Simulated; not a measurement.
# SiC/NbC: a contact from a semiconductor to a metal, part 3 of 5

Is SiC/NbC a contact for electrons or for holes? The semiconductor is SiC zinc blende(111), undoped, with its far face capped by hydrogen, and the metal is NbC rock salt(111), in direct contact. After relaxation the nearest pair at the metal is Nb–Si at 3.01 Å, at a slant. The common net has a side of 3.097 Å, which strains the semiconductor by +0.0 % and the metal by -2.7 %, against typed lattice constants near PBE's. The first steps treat the bulk crystals alone.

PBE DFT, plane waves, PAW files (the session's first sound run).

So far. Step 4 (Relaxing the interfaces): The largest force component on a free atom ends at 0.0080 eV/Å. At one or more of this run's solves the program warned of density in the dipole ramp over its bound, where dipole, forces and levels can be off.

## (5) The contact's transmission, atomic planes in the barrier 6, gap between the electrodes 10.07 Å

This step: PBE DFT, plane waves, PAW files; ballistic transmission by layer matching between semi-infinite leads.

System of this step: SiC/NbC. The cell holds 46 atoms: 22 C, 13 Si, 10 Nb and 1 H. Cell: a = 3.097 Å, b = 3.097 Å, c = 86.181 Å, α = 90.0°, β = 90.0°, γ = 120.0°. Regions: left electrode, 20 atoms (10 C and 10 Si); barrier, 6 atoms (3 C and 3 Si); right electrode, 19 atoms (10 Nb and 9 C). Vacuum lies along c.

The semiconductor is one lead and the metal the other. The lead's open channels mark its band edges against the Fermi level.

The input, input.yaml:

```yaml
crystal:
  lattice:
    - [3.097, 0.0, 0.0]
    - [-1.5485, 2.6820806755, 0.0]
    - [0.0, 0.0, 86.1810622086]
  atoms:
    - { symbol: C, position: [0.66666667, 0.33333333, 0.1752125074] }
    - { symbol: Si, position: [0.0, 0.0, 0.1825471737] }
    - { symbol: C, position: [0.0, 0.0, 0.2045539006] }
    - { symbol: Si, position: [0.33333333, 0.66666667, 0.2118885669] }
    - { symbol: C, position: [0.33333333, 0.66666667, 0.2338952938] }
    - { symbol: Si, position: [0.66666667, 0.33333333, 0.2412299601] }
    - { symbol: C, position: [0.66666667, 0.33333333, 0.2632366869] }
    - { symbol: Si, position: [0.0, 0.0, 0.2705713533] }
    - { symbol: C, position: [0.0, 0.0, 0.2925780801] }
    - { symbol: Si, position: [0.33333333, 0.66666667, 0.2999127464] }
    - { symbol: C, position: [0.33333333, 0.66666667, 0.3219194733] }
    - { symbol: Si, position: [0.66666667, 0.33333333, 0.3292541396] }
    - { symbol: C, position: [0.66666667, 0.33333333, 0.3512608665] }
    - { symbol: Si, position: [0.0, 0.0, 0.3585955328] }
    - { symbol: C, position: [0.0, 0.0, 0.3806022597] }
    - { symbol: Si, position: [0.33333333, 0.66666667, 0.387936926] }
    - { symbol: C, position: [0.33333333, 0.66666667, 0.4099436528] }
    - { symbol: Si, position: [0.66666667, 0.33333333, 0.4172783192] }
    - { symbol: C, position: [0.66666667, 0.33333333, 0.4392811695] }
    - { symbol: Si, position: [0.0, 0.0, 0.4466161939] }
    - { symbol: C, position: [0.0, 0.0, 0.4686226237] }
    - { symbol: Si, position: [0.33333333, 0.66666667, 0.4759584479] }
    - { symbol: C, position: [0.33333333, 0.66666667, 0.4979750347] }
    - { symbol: Si, position: [0.66666667, 0.33333333, 0.5052979352] }
    - { symbol: C, position: [0.66666667, 0.33333333, 0.5273402772] }
    - { symbol: Si, position: [0.0, 0.0, 0.5354074502] }
    - { symbol: Nb, position: [0.33333333, 0.66666667, 0.5634496123] }
    - { symbol: C, position: [0.66666667, 0.33333333, 0.5775118273] }
    - { symbol: Nb, position: [0.0, 0.0, 0.593062421] }
    - { symbol: C, position: [0.33333333, 0.66666667, 0.608342977] }
    - { symbol: Nb, position: [0.66666667, 0.33333333, 0.6236235331] }
    - { symbol: C, position: [0.0, 0.0, 0.6389040891] }
    - { symbol: Nb, position: [0.33333333, 0.66666667, 0.6541846452] }
    - { symbol: C, position: [0.66666667, 0.33333333, 0.6694652012] }
    - { symbol: Nb, position: [0.0, 0.0, 0.6847457572] }
    - { symbol: C, position: [0.33333333, 0.66666667, 0.7000263133] }
    - { symbol: Nb, position: [0.66666667, 0.33333333, 0.7153068693] }
    - { symbol: C, position: [0.0, 0.0, 0.7305874254] }
    - { symbol: Nb, position: [0.33333333, 0.66666667, 0.7458679814] }
    - { symbol: C, position: [0.66666667, 0.33333333, 0.7611485374] }
    - { symbol: Nb, position: [0.0, 0.0, 0.7764290935] }
    - { symbol: C, position: [0.33333333, 0.66666667, 0.7917096495] }
    - { symbol: Nb, position: [0.66666667, 0.33333333, 0.8069902056] }
    - { symbol: C, position: [0.0, 0.0, 0.8222707616] }
    - { symbol: Nb, position: [0.33333333, 0.66666667, 0.8375513176] }
    - { symbol: H, position: [0.66666667, 0.33333333, 0.1624486824] }
kpoints:
  mp_grid: { grid: [12, 12, 1] }
scf:
  occupations: { method: fermi_dirac, width: 0.1 }
  max_iter: 150
hamiltonian:
  xc: pbe
efield:
  axis: 3
  dipole_correction: true
output:
  transmission:
    kmesh: [18, 18]
    e_range: [-2.5, 2.5]
    de: 0.05
    leads: [[8, 10], [35, 37]]
  dos: { projected: true, e_range: [-6, 5], de: 0.05 }
  write_potential: true
  write_density: true
  volumetric_format: npy
  elf: true
```

Run with:

```
$ dft run input.yaml --threads 4 --pin off --max-ram 12288MiB --backend cpu --events-out ev --progress --plain --runs-dir out
```

Numbers of over 12 decimals in the logs are rounded to 6 here.

The log of the run:

```text
[...]
Crystal: 46 atoms, lattice volume = 715.855 Å³
Basis set: ecut = 420 eV, 13909 PW (Γ)
Bands: 182, of which v1, the nominal top of the filled ones, is band 136 counted from 1 (135 counted from 0)
Symmetry: 6 space group operations
[...]
k-points: 19 of 144 (time reversal used)
[...]
SCF iter   1: F=—  HF=-59338.548756 eV  |F-HF|=—  |Δ(HF+E_count)|=         —  Δρ=6.40e-3  dr2=1.76e1  ethr=1.77e-3  p=-0.104 e·Å  D=-2.64e-2 V/Å  ΔV_dip=2.27 eV  dr2_dipole=2.29e-3  V_vac-E_F(+/−)=4.54/2.26 eV  ⟨swp⟩=10.4  Hψ=19355  notcnv=0  defer=124
[...]
SCF iter  21: F=-59338.370952 eV  HF=-59338.370952 eV  |F-HF|=6.10e-8  |Δ(HF+E_count)|=   1.56e-8  Δρ=1.19e-6  dr2=6.01e-8  ethr=3.69e-11  p=-0.055 e·Å  D=-1.40e-2 V/Å  ΔV_dip=1.21 eV  dr2_dipole=1.04e-8  V_vac-E_F(+/−)=4.63/3.42 eV  ⟨swp⟩=30.1  Hψ=15923  notcnv=0
SCF 1 converged in 21 iterations: F = -59338.370952 eV  dr2 = 6.01e-8
[...]
transmission: 219 of 2183 steps passed
transmission: 437 of 2183 steps passed
[...]
transmission: 2183 of 2183 steps passed
WARN: The output density's exchange-correlation potential varies sharply where the density is thin. Do not read a vacuum level from v_tot or v_xc, or from such a field of the output density. On a cell that repeats whose density bears no net charge and no dipole along the vacuum's axis use v_es (v_loc + v_h of the components); under efield.dipole_correction with no amplitude use v_es + v_field, which holds any externa [...]
SCF converged after 21 iterations
Free energy (F): -59338.370952 eV
[...]
Internal energy: -59338.069159 eV  (E = F + TS)
E sigma→0 (E₀):  -59338.220055 eV
Entropy (-TS):   -0.301793 eV (-6.561 meV/atom)
Fermi energy:    8.353042 eV
Dipole field:    D = -0.014062 V/Å  (p = -0.055631 e·Å, saw-weighted, corrected)
Work function:   Φ+ = 4.6342 eV   Φ− = 3.4222 eV
[...]
--- Band table (eV; the first three rows and the last of 19) ---
  k-point 0: bands = [... 132 lower, 7.8398, 7.8398, 7.9004, 7.9282, 7.9282, 8.1554, 8.2696, 8.2696, ... 42 higher]
  k-point 1: bands = [... 132 lower, 7.5743, 7.7190, 7.7377, 7.8752, 8.1029, 8.1074, 8.3922, 8.5407, ... 42 higher]
  k-point 2: bands = [... 132 lower, 7.3864, 7.6376, 7.9214, 7.9359, 8.1092, 8.2263, 8.4041, 8.6005, ... 42 higher]
  k-point 18: bands = [... 132 lower, 9.2251, 9.2618, 9.2970, 9.3214, 9.3875, 9.4496, 9.5370, 9.5962, ... 42 higher]
--- Transmission ---
  basis      : 73 plane waves across, 59 finite elements along
  points     : 37, standing for a mesh of 18 x 18
  energies   : 101 from -2.500000 to 2.500000 eV about the Fermi level, 0.050000 eV apart; the leads are filled to 0.000000 eV, and channels, transmission and decay are at 0.000000 eV
  crystal 0  : C1Si1, at the sites [8, 10], period 2.5287 Å, over 31.61 Å; its Hamiltonian steps by up to 1.2 meV
    offset         : up to 0.0000 Å between an atom of the period and one for which it stands
    channels       : 0.000000e0 a spin
    conductance    : none, the energies end too early or step too widely for 300 K: set another output.transmission.e_range or a lower de, or, where they end at an eighth of basis.ecutwfc, a higher one
    slowest decay  : 0.1917 /Å at (0.5000, 0.0000)
  crystal 1  : C1Nb1, at the sites [35, 37], period 2.6338 Å, over 22.39 Å; its Hamiltonian steps by up to 19.3 meV
[...]
channels       : 1.092593e0 a spin
[...]
slowest decay  : 0.1311 /Å at (0.3333, 0.2778)
  junction   : crystal 0 to crystal 1, 31.54 to 59.14 Å
    transmission   : 0.000000e0 a spin
[...]
```

Wall time 6.4 min (4 threads of Arm Neoverse V1, shared host); peak memory 4.4 GiB; 25 min of CPU time.

Reading the cycles: dr2 is the Hartree energy of the density residual (eV), the measure of convergence; HF is the Harris–Foulkes estimate of the energy, which meets the free energy F at convergence.

This step gave:

```yaml
free_energy: -59338.3710 eV
fermi_energy: 8.353 eV
level_to_which_the_leads_are_filled: 0 eV from the Fermi level
transmission_at_the_fermi_level_a_spin_zone_mean: 0
channels_of_the_lower_lead: 0
channels_of_the_upper_lead: 1.093
potential_step_in_the_lower_lead: 1.2 meV
potential_step_in_the_upper_lead: 19.3 meV
work_function_upper_face: 4.634 eV
work_function_lower_face: 3.422 eV
dipole_along_the_normal: -0.05563 e·Å
dipole_s_counter_field: -0.01406 V/Å
```

One spin. Transmission, zone mean against energy, zero at the Fermi level:

| energy (eV) | transmission, zone mean |
| --- | --- |
| -2.400 | 0.0637 |
| -2.200 | 0.0453 |
| -2.000 | 0.0246 |
| -1.800 | 0.0260 |
| -1.600 | 0.0548 |
| -1.400 | 0.112 |
| -1.250 | 0.159 |
| -1.200 | 0.147 |
| -1.000 | 0.0358 |
| -0.800 | 0.00179 |
| -0.600 | 0 |
| -0.400 | 0 |
| -0.200 | 0 |
| 0.000 | 0 |
| 0.200 | 0 |
| 0.400 | 0 |
| 0.600 | 2.4e-4 |
| 0.800 | 0.00231 |
| 1.000 | 0.00459 |
| 1.200 | 0.00976 |
| 1.400 | 0.0117 |
| 1.600 | 0.0157 |
| 1.750 | 0.0441 |
| 1.800 | 0.0348 |
| 2.000 | 0.0968 |
| 2.200 | 0.0961 |
| 2.400 | 0.125 |

One spin. The open channels, zone mean by energy, zero at the Fermi level:

| energy (eV) | lower lead | upper lead |
| --- | --- | --- |
| -2.50 | 1.58 | 0.704 |
| -2.35 | 1.56 | 0.574 |
| -2.25 | 1.39 | 0.444 |
| -2.10 | 1.35 | 0.444 |
| -1.95 | 1.28 | 0.333 |
| -1.80 | 1.03 | 0.333 |
| -1.70 | 0.898 | 0.312 |
| -1.55 | 0.676 | 0.367 |
| -1.40 | 0.583 | 0.488 |
| -1.30 | 0.472 | 0.562 |
| -1.15 | 0.306 | 0.657 |
| -1.00 | 0.213 | 0.75 |
| -0.90 | 0.157 | 0.861 |
| -0.75 | 0 | 0.917 |
| -0.60 | 0 | 0.892 |
| -0.45 | 0 | 1.06 |
| -0.35 | 0 | 1.08 |
| -0.20 | 0 | 1.15 |
| -0.05 | 0 | 1.11 |
| 0.00 | 0 | 1.09 |
| 0.05 | 0 | 1.17 |
| 0.20 | 0 | 1.31 |
| 0.35 | 0 | 1.37 |
| 0.45 | 0 | 1.36 |
| 0.60 | 0.00926 | 1.38 |
| 0.75 | 0.0278 | 1.47 |
| 0.90 | 0.0648 | 1.56 |
| 1.00 | 0.0648 | 1.73 |
| 1.15 | 0.120 | 1.69 |
| 1.30 | 0.139 | 1.75 |
| 1.40 | 0.176 | 1.51 |
| 1.55 | 0.213 | 1.64 |
| 1.70 | 0.306 | 1.73 |
| 1.80 | 0.306 | 1.88 |
| 1.95 | 0.343 | 2.11 |
| 2.10 | 0.361 | 2.06 |
| 2.25 | 0.472 | 1.70 |
| 2.35 | 0.472 | 1.70 |
| 2.50 | 0.528 | 1.44 |

Projected DOS an atom over height of the atomic layer and energy from the Fermi level. Layers: H C Si C Si C Si C Si C Si C Si C Si C Si C Si C Si C Si C Si C Si Nb C Nb C Nb C Nb C Nb C Nb C Nb C Nb C Nb C Nb; projections on atoms miss part of the total, and the computed bands can run out at the top of the range; a column is the mean of 3 neighbouring layers, the last of those left over.

Ten even steps from '_' (0.00 states/eV) to '@' (2.08 states/eV), each cell a mean:
```
..................::....__....::
..................::..........::
__................::..::..::::::
__________________--==##++##==**
__________________==::--::----++
__________________==--++--++--##
__________________==::==::==--@@
__________________--..--::--::++
__________________::..::..::..==
__________________--..::..::..++
__________________::........__@@
__________________............##
__..__..__..__....::..........++
..::..::..::..::....________..::
..--::::::::::::::..____________
..::::::::::::::..__............
..--::::::::::--::..........::::
..--::::::--::--::------::--====
..::..::..::..::..**##%%######--
......::..::..::..++++++++++++::
..................::::::::::::..
..................::::::::::::..
```
Columns: height of the atomic layer (Å) from 14.9 to 72.2 (not evenly spaced); rows upwards: energy from the Fermi level (eV) from -6 to 5.

Valence density in the ca plane at fractional y = 0.333, with atoms of C and Si and Nb and H within 0.2 Å of it. It is the smooth field of the valence electrons, not physical close to the nuclei.

Ten even steps from '0' (0.0 e/Å³) to '9' (1.8 e/Å³), each cell a mean:
```
00000000000000000000012354210011110011221112
00000000000000000000256896200000000001111235
00000000000000000001499997300000000001100247
00000000000000000000245786200000000001211235
00000000000000000000012343210011110012221112
00000000000000000000000122111123321112221000
00000000000000000000000111111234421112221000
00000000000000000000000122111123311112221001
```
Columns run along c (16.0 Å, from fractional 0.08 to 0.26 of the cell), rows up along a (3.1 Å). Atoms in or near the plane, at fractional coordinates: C at (0.18, 0.67), Si at (0.24, 0.67), H at (0.16, 0.67).

Electrostatic potential energy in the ca plane at fractional y = 0.333, with atoms of C and Si and Nb and H within 0.2 Å of it. With pseudopotentials it is smooth inside the atoms' cores, unlike the true potential.

Ten even steps from '0' (-59 eV) to '9' (11 eV), each cell a mean:
```
99999999998667898889999998888888889998743589
99999999985213784148999999983158999998300158
99999999984002671028999999971028999997200048
99999999986224785358999999984358999998400168
99999999998767999889999998888888889999754689
99998889999999999988899987789998778899988899
99988789999999999987899976679997667899999999
99998889999999999988899987789998778999988899
```
Columns run along c (16.0 Å, from fractional 0.46 to 0.64 of the cell; values clipped at the 3rd and 97th percentile), rows up along a (3.1 Å). Atoms in or near the plane, at fractional coordinates: Si at (0.51, 0.67), C at (0.53, 0.67), C at (0.58, 0.67), Nb at (0.62, 0.67).

ELF in the ca plane at fractional y = 0.333, with atoms of C and Si and Nb and H within 0.2 Å of it. It is the smooth field of the valence electrons, not physical close to the nuclei.

Ten even steps from '0' (0.00 × 1e-1) to '9' (9.96 × 1e-1), each cell a mean:
```
00000000000000136776688731134532125774356788
00000000000001479998646630001110013321488547
00000000000001589999404630000000012123598304
00000000000000379998657730001110024432488657
00000000000000035665688731235542135775346788
00000000000000000012466533468873245775212466
00000000000000000000234324578974345665201233
00000000000000000112467533468863245776212567
```
Columns run along c (16.0 Å, from fractional 0.09 to 0.27 of the cell), rows up along a (3.1 Å). Atoms in or near the plane, at fractional coordinates: C at (0.18, 0.67), Si at (0.24, 0.67), C at (0.26, 0.67), H at (0.16, 0.67).

The semiconductor's channels close between -0.80 and +0.60 eV. In the worse lead the potential repeats within 19 meV, which the program lets pass.

(Continued in part 4 of 5.)

[Logs are printed without paths, hosts, clocks, repeated set-up lines and the standing remarks that a program may print on its own settings, such as how far it seeks lower states.]

[Hosts, paths, dates, database ids (printed as entryN), source tags and the programs' standing remarks are cut or masked in the printed files.]
